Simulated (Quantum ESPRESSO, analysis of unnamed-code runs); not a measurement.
## Vibrations at Mg_Al-H in AlN (P6_3mc) from displaced atoms (Quantum ESPRESSO)

Aim: the highest vibrational modes at Mg_Al-H in AlN (P6_3mc), charge 0, from forces under small displacements. Model: a cell of 32 host atoms with 1 Mg put on a site of the host and 1 H added.

Main program and level: Quantum ESPRESSO 7.5; Quantum ESPRESSO plane-wave DFT, LDA, GBRV 1.5 LDA potentials; relaxation and finite-displacement force constants of a defect supercell.

**1. Starting point**

The cell holds 33 atoms: 15 Al, 16 N, 1 Mg and 1 H. Cell: a = 6.185 Å, b = 6.185 Å, c = 9.905 Å, α = 90.0°, β = 90.0°, γ = 120.0°. It derives from AlN. Nearest the centre at fractional (0.333, 0.667, 0.440): N12 at 0.02 Å, H33 at 1.04 Å, Al2 at 1.89 Å, Mg26 at 1.89 Å, Al10 at 1.89 Å, Al9 at 1.91 Å, N3 at 3.04 Å, N27 at 3.05 Å.

The host's cell was relaxed beforehand at this level; the supercell's shortest repeat is 6.2 Å, and it is sampled at the zone centre.

**2. Relaxation**

Harmonic modes want a structure without forces; the start is slightly displaced and has no symmetry.

pw.in reads:

```
&CONTROL
  calculation = 'relax'
  prefix = 'pwscf'
  outdir = './tmp'
  pseudo_dir = './pseudo'
  tprnfor = .true.
  disk_io = 'low'
  nstep = 90
  forc_conv_thr = 0.00047
  etot_conv_thr = 0.0001
/
&SYSTEM
  ibrav = 0
  nat = 33
  ntyp = 4
  ecutwfc = 45
  ecutrho = 360
  nbnd = 76
  occupations = 'smearing'
  smearing = 'fd'
  degauss = 0.00073499
  nosym = .true.
/
&ELECTRONS
  conv_thr = 3d-08
  electron_maxstep = 100
  mixing_beta = 0.5
/
&IONS
  ion_dynamics = 'bfgs'
/
ATOMIC_SPECIES
Al    26.9815 al_lda_v1.uspp.F.UPF
N     14.0070 n_lda_v1.2.uspp.F.UPF
Mg    24.3050 mg_lda_v1.4.uspp.F.UPF
H      1.0080 h_lda_v1.4.uspp.F.UPF
CELL_PARAMETERS angstrom
   6.1852558645    0.0000000000    0.0000000000
  -3.0926279322    5.3565885937    0.0000000000
   0.0000000000    0.0000000000    9.9051651020
ATOMIC_POSITIONS crystal
Al     0.3337546053    0.1675032391    0.2496351119
Al     0.1638702662    0.3320601251    0.4985469329
N      0.1686890161    0.3370863260    0.1902001787
N      0.3325144575    0.1680383647    0.4414859988
Al     0.3322861874    0.1640610849    0.7500059579
Al     0.1664707650    0.3295691448    0.9993556485
N      0.1602504283    0.3297222557    0.6881565047
N      0.3309886016    0.1631174476    0.9413563351
Al     0.3334517451    0.6661432042    0.2462389719
Al     0.1652923607    0.8331975183    0.5002202350
N      0.1622869753    0.8319954874    0.1894637257
N      0.3328572178    0.6696374885    0.4397226435
Al     0.3344927398    0.6691432129    0.7491664737
Al     0.1665504399    0.8336426666    1.0001452329
N      0.1638023625    0.8335465497    0.6930033070
N      0.3307845807    0.6690731855    0.9411262880
Al     0.8345785640    0.1722684109    0.2512045924
Al     0.6638625766    0.3335420020    0.5009219607
N      0.6671650186    0.3352456816    0.1908448260
N      0.8369656317    0.1706949450    0.4399223460
Al     0.8331772732    0.1653692696    0.7502429861
Al     0.6629764673    0.3317111227    0.9997515326
N      0.6704497537    0.3365402884    0.6889412578
N      0.8323119888    0.1684781820    0.9379282992
Al     0.8320738758    0.6663942334    0.2519538307
Mg     0.6678804074    0.8324170426    0.4994904871
N      0.6681930725    0.8375996587    0.1902973728
N      0.8330905488    0.6676540165    0.4407626527
Al     0.8312950413    0.6635469542    0.7500328080
Al     0.6672236742    0.8365988306    1.0010376562
N      0.6675439440    0.8352049955    0.6904308719
N      0.8358773096    0.6666515447    0.9418289946
H      0.1491738287    0.5768798046    0.4048154488
K_POINTS gamma
```

Started as:

```
$ OMP_NUM_THREADS=1 mpirun -n 4 pw.x -in pw.in > pw.out
```

The log of the run:

```text
[shortened: banners, details of potentials and solvers, and blank lines are left out]
     gamma-point specific algorithms are used
     bravais-lattice index     =            0
     lattice parameter (alat)  =      11.6884  a.u.
     unit-cell volume          =    2214.6458 (a.u.)^3
     number of atoms/cell      =           33
     number of atomic types    =            4
     number of electrons       =       136.00
     number of Kohn-Sham states=           76
     kinetic-energy cutoff     =      45.0000  Ry
     charge density cutoff     =     360.0000  Ry
     scf convergence threshold =      3.0E-08
     mixing beta               =       0.5000
     number of iterations used =            8  plain     mixing
     energy convergence thresh.=      1.0E-04
     force convergence thresh. =      4.7E-04
     Exchange-correlation=  SLA  PZ   NOGX NOGC
                           (   1   1   0   0   0   0   0)
     nstep                     =           90
     crystal axes: (cart. coord. in units of alat)
               a(1) = (   1.000000   0.000000   0.000000 )
               a(2) = (  -0.500000   0.866025   0.000000 )
               a(3) = (   0.000000   0.000000   1.601416 )
     PseudoPot. # 1 for Al read from file:
     al_lda_v1.uspp.F.UPF
     Pseudo is Ultrasoft + core correction, Zval =  3.0
[...]
PseudoPot. # 2 for N  read from file:
     n_lda_v1.2.uspp.F.UPF
     Pseudo is Ultrasoft + core correction, Zval =  5.0
     PseudoPot. # 3 for Mg read from file:
     mg_lda_v1.4.uspp.F.UPF
     Pseudo is Ultrasoft, Zval = 10.0
[...]
PseudoPot. # 4 for H  read from file:
     h_lda_v1.4.uspp.F.UPF
     Pseudo is Ultrasoft, Zval =  1.0
     atomic species   valence    mass     pseudopotential
     Al                3.00    26.98150     Al( 1.00)
     N                 5.00    14.00700     N ( 1.00)
     Mg               10.00    24.30500     Mg( 1.00)
     H                 1.00     1.00800     H ( 1.00)
     No symmetry found
     site n.     atom                  positions (alat units)
         1        Al     tau(   1) = (   0.2500030   0.1450621   0.3997696  )
         2        Al     tau(   2) = (  -0.0021598   0.2875725   0.7983808  )
         3        N      tau(   3) = (   0.0001459   0.2919253   0.3045895  )
         4        N      tau(   4) = (   0.2484953   0.1455255   0.7070026  )
[...]
number of k points=     1  Fermi-Dirac smearing, width (Ry)=  0.0007
                       cart. coord. in units 2pi/alat
        k(    1) = (   0.0000000   0.0000000   0.0000000), wk =   2.0000000
     Dense  grid:   127842 G-vectors     FFT dimensions: (  72,  72, 120)
     Smooth grid:    45055 G-vectors     FFT dimensions: (  50,  50,  80)
     starting charge     135.6668, renormalised to     136.0000
     Self-consistent Calculation
     iteration #  1     ecut=    45.00 Ry     beta= 0.50
     total energy              =    -547.74499312 Ry
     estimated scf accuracy    <      10.74089482 Ry
     iteration #  2     ecut=    45.00 Ry     beta= 0.50
     total energy              =    -550.83837979 Ry
     estimated scf accuracy    <       1.11814866 Ry
     iteration #  3     ecut=    45.00 Ry     beta= 0.50
     total energy              =    -550.92003453 Ry
     estimated scf accuracy    <       0.10786063 Ry
[...]
[... 110 further cycles ...]
[...]
estimated scf accuracy    <       0.00000024 Ry
     iteration #  4     ecut=    45.00 Ry     beta= 0.50
     total energy              =    -551.06748543 Ry
     estimated scf accuracy    <       0.00000002 Ry
     iteration #  5     ecut=    45.00 Ry     beta= 0.50
     total energy              =    -551.06748543 Ry
     estimated scf accuracy    <          3.4E-09 Ry
     iteration #  6     ecut=    45.00 Ry     beta= 0.50
     End of self-consistent calculation
          k = 0.0000 0.0000 0.0000 (  5672 PWs)   bands (ev):
   -64.9916 -32.4779 -32.4418 -32.4290  -8.6292  -7.6524  -7.0020  -6.4774
    -5.8122  -5.7687  -5.7427  -5.6080  -5.4752  -5.3996  -5.3089  -5.2731
    -5.2633  -5.0004  -4.9024  -4.7817   0.7722   1.0510   1.2941   1.3221
     1.4250   1.4390   1.4926   1.5176   1.5859   1.6711   2.6394   2.9079
[...]
the Fermi energy is     8.0275 ev
!    total energy              =    -551.06748543 Ry
     estimated scf accuracy    <          1.3E-10 Ry
     smearing contrib. (-TS)   =       0.00000000 Ry
     internal energy E=F+TS    =    -551.06748543 Ry
     The total energy is F=E-TS. E is the sum of the following terms:
     one-electron contribution =    -133.10659374 Ry
     hartree contribution      =     148.60145776 Ry
     xc contribution           =    -170.52191328 Ry
     ewald contribution        =    -396.04043617 Ry
     convergence has been achieved in   6 iterations
     Forces acting on atoms (cartesian axes, Ry/au):
     atom    1 type  1   force =    -0.00021687   -0.00009682   -0.00057997
     atom    2 type  1   force =    -0.00002442   -0.00000239   -0.00023734
     atom    3 type  2   force =    -0.00018906   -0.00002714    0.00019391
     atom    4 type  2   force =    -0.00004617   -0.00005540    0.00005429
[...]
Total force =     0.002045     Total SCF correction =     0.000018
     Energy error            =      8.9E-06 Ry
     Gradient error          =      5.9E-04 Ry/Bohr
     number of scf cycles    =  17
     number of bfgs steps    =  16
     energy             old  =    -551.0674765657 Ry
     energy             new  =    -551.0674854278 Ry
     CASE: energy            _new < energy            _old
     new trust radius        =       0.0019139500 bohr
     new conv_thr            =       0.0000000003 Ry
ATOMIC_POSITIONS (crystal)
Al               0.3382132827        0.1699632635        0.2486621405
Al               0.1616690422        0.3187333342        0.5041961996
N                0.1705175375        0.3325137015        0.1892258206
N                0.3420138113        0.1719544146        0.4456664720
[...]
Self-consistent Calculation
     iteration #  1     ecut=    45.00 Ry     beta= 0.50
     total energy              =    -551.06749009 Ry
     estimated scf accuracy    <       0.00000402 Ry
     iteration #  2     ecut=    45.00 Ry     beta= 0.50
     total energy              =    -551.06749055 Ry
     estimated scf accuracy    <       0.00000048 Ry
     iteration #  3     ecut=    45.00 Ry     beta= 0.50
     total energy              =    -551.06749064 Ry
     estimated scf accuracy    <       0.00000015 Ry
     iteration #  4     ecut=    45.00 Ry     beta= 0.50
     total energy              =    -551.06749066 Ry
     estimated scf accuracy    <          9.7E-09 Ry
     iteration #  5     ecut=    45.00 Ry     beta= 0.50
     total energy              =    -551.06749066 Ry
     estimated scf accuracy    <          1.9E-09 Ry
     iteration #  6     ecut=    45.00 Ry     beta= 0.50
     End of self-consistent calculation
          k = 0.0000 0.0000 0.0000 (  5672 PWs)   bands (ev):
   -64.9921 -32.4784 -32.4423 -32.4295  -8.6311  -7.6531  -7.0022  -6.4771
    -5.8122  -5.7687  -5.7428  -5.6079  -5.4754  -5.3999  -5.3090  -5.2732
    -5.2630  -5.0003  -4.9025  -4.7807   0.7715   1.0509   1.2938   1.3223
     1.4250   1.4393   1.4919   1.5173   1.5859   1.6718   2.6389   2.9079
[...]
the Fermi energy is     8.0268 ev
!    total energy              =    -551.06749066 Ry
     estimated scf accuracy    <          6.4E-11 Ry
     smearing contrib. (-TS)   =       0.00000000 Ry
     internal energy E=F+TS    =    -551.06749066 Ry
     The total energy is F=E-TS. E is the sum of the following terms:
     one-electron contribution =    -133.09106596 Ry
     hartree contribution      =     148.59340632 Ry
     xc contribution           =    -170.52211431 Ry
     ewald contribution        =    -396.04771672 Ry
     convergence has been achieved in   6 iterations
     Forces acting on atoms (cartesian axes, Ry/au):
     atom    1 type  1   force =    -0.00013275   -0.00005977   -0.00024784
     atom    2 type  1   force =     0.00003080    0.00010964   -0.00013977
     atom    3 type  2   force =    -0.00005549   -0.00003410    0.00008219
     atom    4 type  2   force =    -0.00005324   -0.00000726    0.00005184
[...]
Total force =     0.001498     Total SCF correction =     0.000015
     Energy error            =      5.2E-06 Ry
     Gradient error          =      4.3E-04 Ry/Bohr
     bfgs converged in  18 scf cycles and  17 bfgs steps
     (criteria: energy <  1.0E-04 Ry, force <  4.7E-04 Ry/Bohr)
     End of BFGS Geometry Optimization
     Final energy             =    -551.0674906647 Ry
Begin final coordinates
ATOMIC_POSITIONS (crystal)
Al               0.3382132827        0.1699632635        0.2486621405
Al               0.1616690422        0.3187333342        0.5041961996
N                0.1705175375        0.3325137015        0.1892258206
N                0.3420138113        0.1719544146        0.4456664720
[...]
End final coordinates
   JOB DONE.
```

Elapsed: 94 s, on 4 MPI ranks of Arm Neoverse V1, shared host; peak memory 0.81 GiB; 6.3 min of CPU time.

Step by step:

```tsv
step	energy less that of the first step (eV)
0	0.0000
1	-1.1306
2	-1.4348
3	-1.5515
4	-1.6372
5	-1.6820
6	-1.6988
7	-1.7098
8	-1.7176
9	-1.7233
10	-1.7263
11	-1.7280
12	-1.7291
13	-1.7298
14	-1.7301
15	-1.7304
16	-1.7305
17	-1.7306
```

The atoms that moved most (Å):

```tsv
atom	dx	dy	dz	length
N12	-0.195	-0.129	-0.127	0.266
H33	-0.207	-0.128	-0.082	0.257
N31	-0.028	-0.021	0.194	0.197
Al9	0.016	0.019	-0.156	0.158
Al2	0.028	-0.071	0.056	0.095
Al10	-0.058	0.062	0.040	0.094
N28	0.085	-0.023	-0.022	0.091
N16	0.009	-0.015	0.076	0.078
```

Final coordinates:

```xyz
33
Lattice="6.1853 0.0000 0.0000 -3.0926 5.3566 0.0000 0.0000 0.0000 9.9052" Properties=species:S:1:pos:R:3 pbc="T T T"
Al    1.5663    0.9104    2.4630
Al    0.0142    1.7073    4.9941
N     0.0264    1.7811    1.8743
N     1.5837    0.9211    4.4144
Al    1.5697    0.9126    7.4209
Al    0.0108    1.7745    9.8847
N     0.0043    1.7908    6.8771
N     1.5642    0.9091    9.3148
Al    0.0185    3.5877    2.2833
Al   -1.6122    4.5256    4.9945
N    -1.5419    4.4980    1.8743
N    -0.2070    3.4583    4.2285
Al   -0.0108    3.5710    7.4777
Al   -1.5554    4.4876    9.8849
N    -1.5447    4.4747    6.8773
N    -0.0142    3.5687    9.3978
Al    4.6560    0.9086    2.4564
Al    3.1362    1.8168    4.9453
N     3.1032    1.7975    1.8998
N     4.6577    0.9799    4.3435
Al    4.6327    0.8884    7.4350
Al    3.1047    1.7983    9.8980
N     3.1107    1.8019    6.8569
N     4.6461    0.9108    9.3466
Al    3.1100    3.5868    2.4562
Mg    1.4951    4.4402    4.9116
N     1.5680    4.4821    1.8921
N     3.1729    3.5531    4.3437
Al    3.0810    3.5768    7.4350
Al    1.5591    4.4768    9.8494
N     1.5179    4.4531    7.0324
N     3.1071    3.5768    9.3468
H    -1.0685    2.9624    3.9274
```

First to last step the energy falls by 1.731 eV; the largest move, 0.27 Å, is that of N12.

**3. Displaced atoms**

Forces at +u and −u give one row of force constants by a central difference; the threshold is tighter, since small differences of forces are read.

4 atoms, the light atom and those nearest to it (Al2, Al10, N12 and H33) are moved by ±0.015 Å along x, y and z, one at a time: 24 runs. The first:

pw.in reads:

```
&CONTROL
  calculation = 'scf'
  prefix = 'pwscf'
  outdir = './tmp'
  pseudo_dir = './pseudo'
  tprnfor = .true.
  disk_io = 'low'
/
&SYSTEM
  ibrav = 0
  nat = 33
  ntyp = 4
  ecutwfc = 45
  ecutrho = 360
  nbnd = 76
  occupations = 'smearing'
  smearing = 'fd'
  degauss = 0.00073499
  nosym = .true.
/
&ELECTRONS
  conv_thr = 7d-10
  electron_maxstep = 100
  mixing_beta = 0.5
  startingpot = 'file'
  startingwfc = 'file'
/
ATOMIC_SPECIES
Al    26.9815 al_lda_v1.uspp.F.UPF
N     14.0070 n_lda_v1.2.uspp.F.UPF
Mg    24.3050 mg_lda_v1.4.uspp.F.UPF
H      1.0080 h_lda_v1.4.uspp.F.UPF
CELL_PARAMETERS angstrom
   6.1852558645    0.0000000000    0.0000000000
  -3.0926279322    5.3565885937    0.0000000000
   0.0000000000    0.0000000000    9.9051651020
ATOMIC_POSITIONS crystal
Al     0.3382132827    0.1699632635    0.2486621405
Al     0.1640941642    0.3187333342    0.5041961996
[... 6 atom lines left out ...]
Al     0.3378870098    0.6697825243    0.2305163580
Al     0.1617876492    0.8448652477    0.5042366739
[... 1 atom line left out ...]
N      0.2893506650    0.6456243932    0.4269004655
[... 13 atom lines left out ...]
Mg     0.6561704461    0.8289165240    0.4958656027
[... 6 atom lines left out ...]
H      0.1037718283    0.5530418601    0.3965019856
K_POINTS gamma
```

The log of the run:

```text
[shortened: banners, details of potentials and solvers, and blank lines are left out]
[banner, memory and clock lines left out]
     gamma-point specific algorithms are used
     bravais-lattice index     =            0
     lattice parameter (alat)  =      11.6884  a.u.
     unit-cell volume          =    2214.6458 (a.u.)^3
     number of atoms/cell      =           33
     number of atomic types    =            4
     number of electrons       =       136.00
     number of Kohn-Sham states=           76
     kinetic-energy cutoff     =      45.0000  Ry
     charge density cutoff     =     360.0000  Ry
     scf convergence threshold =      7.0E-10
     mixing beta               =       0.5000
     number of iterations used =            8  plain     mixing
     Exchange-correlation=  SLA  PZ   NOGX NOGC
                           (   1   1   0   0   0   0   0)
     crystal axes: (cart. coord. in units of alat)
               a(1) = (   1.000000   0.000000   0.000000 )
[...]
The initial density is read from file :
     ./tmp/pwscf.save/charge-density
     Self-consistent Calculation
     iteration #  1     ecut=    45.00 Ry     beta= 0.50
     total energy              =    -551.06702766 Ry
     estimated scf accuracy    <       0.00075175 Ry
     iteration #  2     ecut=    45.00 Ry     beta= 0.50
[...]
total energy              =    -551.06726198 Ry
     estimated scf accuracy    <          9.8E-10 Ry
     iteration #  9     ecut=    45.00 Ry     beta= 0.50
[...]
k = 0.0000 0.0000 0.0000 (  5672 PWs)   bands (ev):
   -64.9830 -32.4694 -32.4333 -32.4204  -8.6219  -7.6513  -7.0029  -6.4906
[...]
the Fermi energy is     8.0247 ev
!    total energy              =    -551.06726198 Ry
     estimated scf accuracy    <          3.6E-10 Ry
[...]
convergence has been achieved in   9 iterations
     Forces acting on atoms (cartesian axes, Ry/au):
     atom    1 type  1   force =    -0.00002951   -0.00008155   -0.00141568
[...]
Total force =     0.018623     Total SCF correction =     0.000017
```

Elapsed: 6.9 s, on 4 MPI ranks; peak memory 0.45 GiB; 27 s of CPU time.

Force on H33 when it is itself moved (eV/Å):

```tsv
move	Fx	Fy	Fz
−x	0.3705	0.1816	0.1181
+x	-0.4039	-0.2094	-0.1298
−y	0.1886	0.1579	0.0703
+y	-0.2016	-0.1635	-0.0725
−z	0.1221	0.0688	0.1079
+z	-0.1252	-0.0739	-0.1011
```

The 24 runs took 2.8 min together.

**4. The modes**

The force constants among the moved atoms are symmetrised, corrected on the diagonal by the sum over all atoms, weighted by the masses and diagonalised.

Frequencies (cm⁻¹): 297, 410, 430, 467, 480, 506, 555, 570, 609, 970, 1040, 3237.

The highest, neighbours within 1.3 cm⁻¹ together:

```tsv
mode (cm⁻¹)	modes	mostly on	share
3237	1	H33	0.94
1040	1	H33	0.96
970	1	H33	0.91
609	1	N12	0.82
570	1	N12 and 2 Al	1.00
555	1	N12 and 2 Al	0.95
506	1	2 Al atoms	0.77
480	1	2 Al atoms	0.97
```

With one mass changed (modes that lie mostly on that atom and can be followed):

```tsv
atom	new mass (u)	mode (cm⁻¹)	with the new mass (cm⁻¹)	old over new
H33	2.014	3237	2364	1.369
H33	2.014	1040	758	1.372
H33	2.014	970	724	1.341
```

**5. Summary of results**

| Property | Result |
| --- | --- |
| atoms displaced | 4 |
| highest modes | 3237, 1040, 970, 609 cm⁻¹ |
| highest mode lies on | H33, share 0.94 |

**Reading.** The highest mode lies at 3237 cm⁻¹, with a share of 0.94 on H33. In the relaxed cell the nearest neighbours of H33 are N12 at 1.04 Å, Al10 at 1.97 Å and Al2 at 1.97 Å. A mass of 2.01 u on H33 moves the 3237 cm⁻¹ mode to 2364 cm⁻¹, a ratio of 1.369 against 1.414 for the atom alone on a fixed wall. The host's spectrum isn't part of this session; modes inside it are discrete here only because the other atoms are held. The runs told in this session's steps took 4.3 min of wall time together, on 4 MPI ranks. Limits: harmonic modes at zero temperature, one cell at the zone centre, and LDA's own bond lengths, which move frequencies by a few per cent; hydrogen in a bridge or a short hydrogen bond is strongly anharmonic, and modes on the outer displaced atoms depend on the cut.

[Logs are printed without paths, hosts, clocks, repeated set-up lines and the standing remarks that a program may print on its own settings, such as how far it seeks lower states.]

[Hosts, paths, dates, database ids (printed as entryN), source tags and the programs' standing remarks are cut or masked in the printed files.]
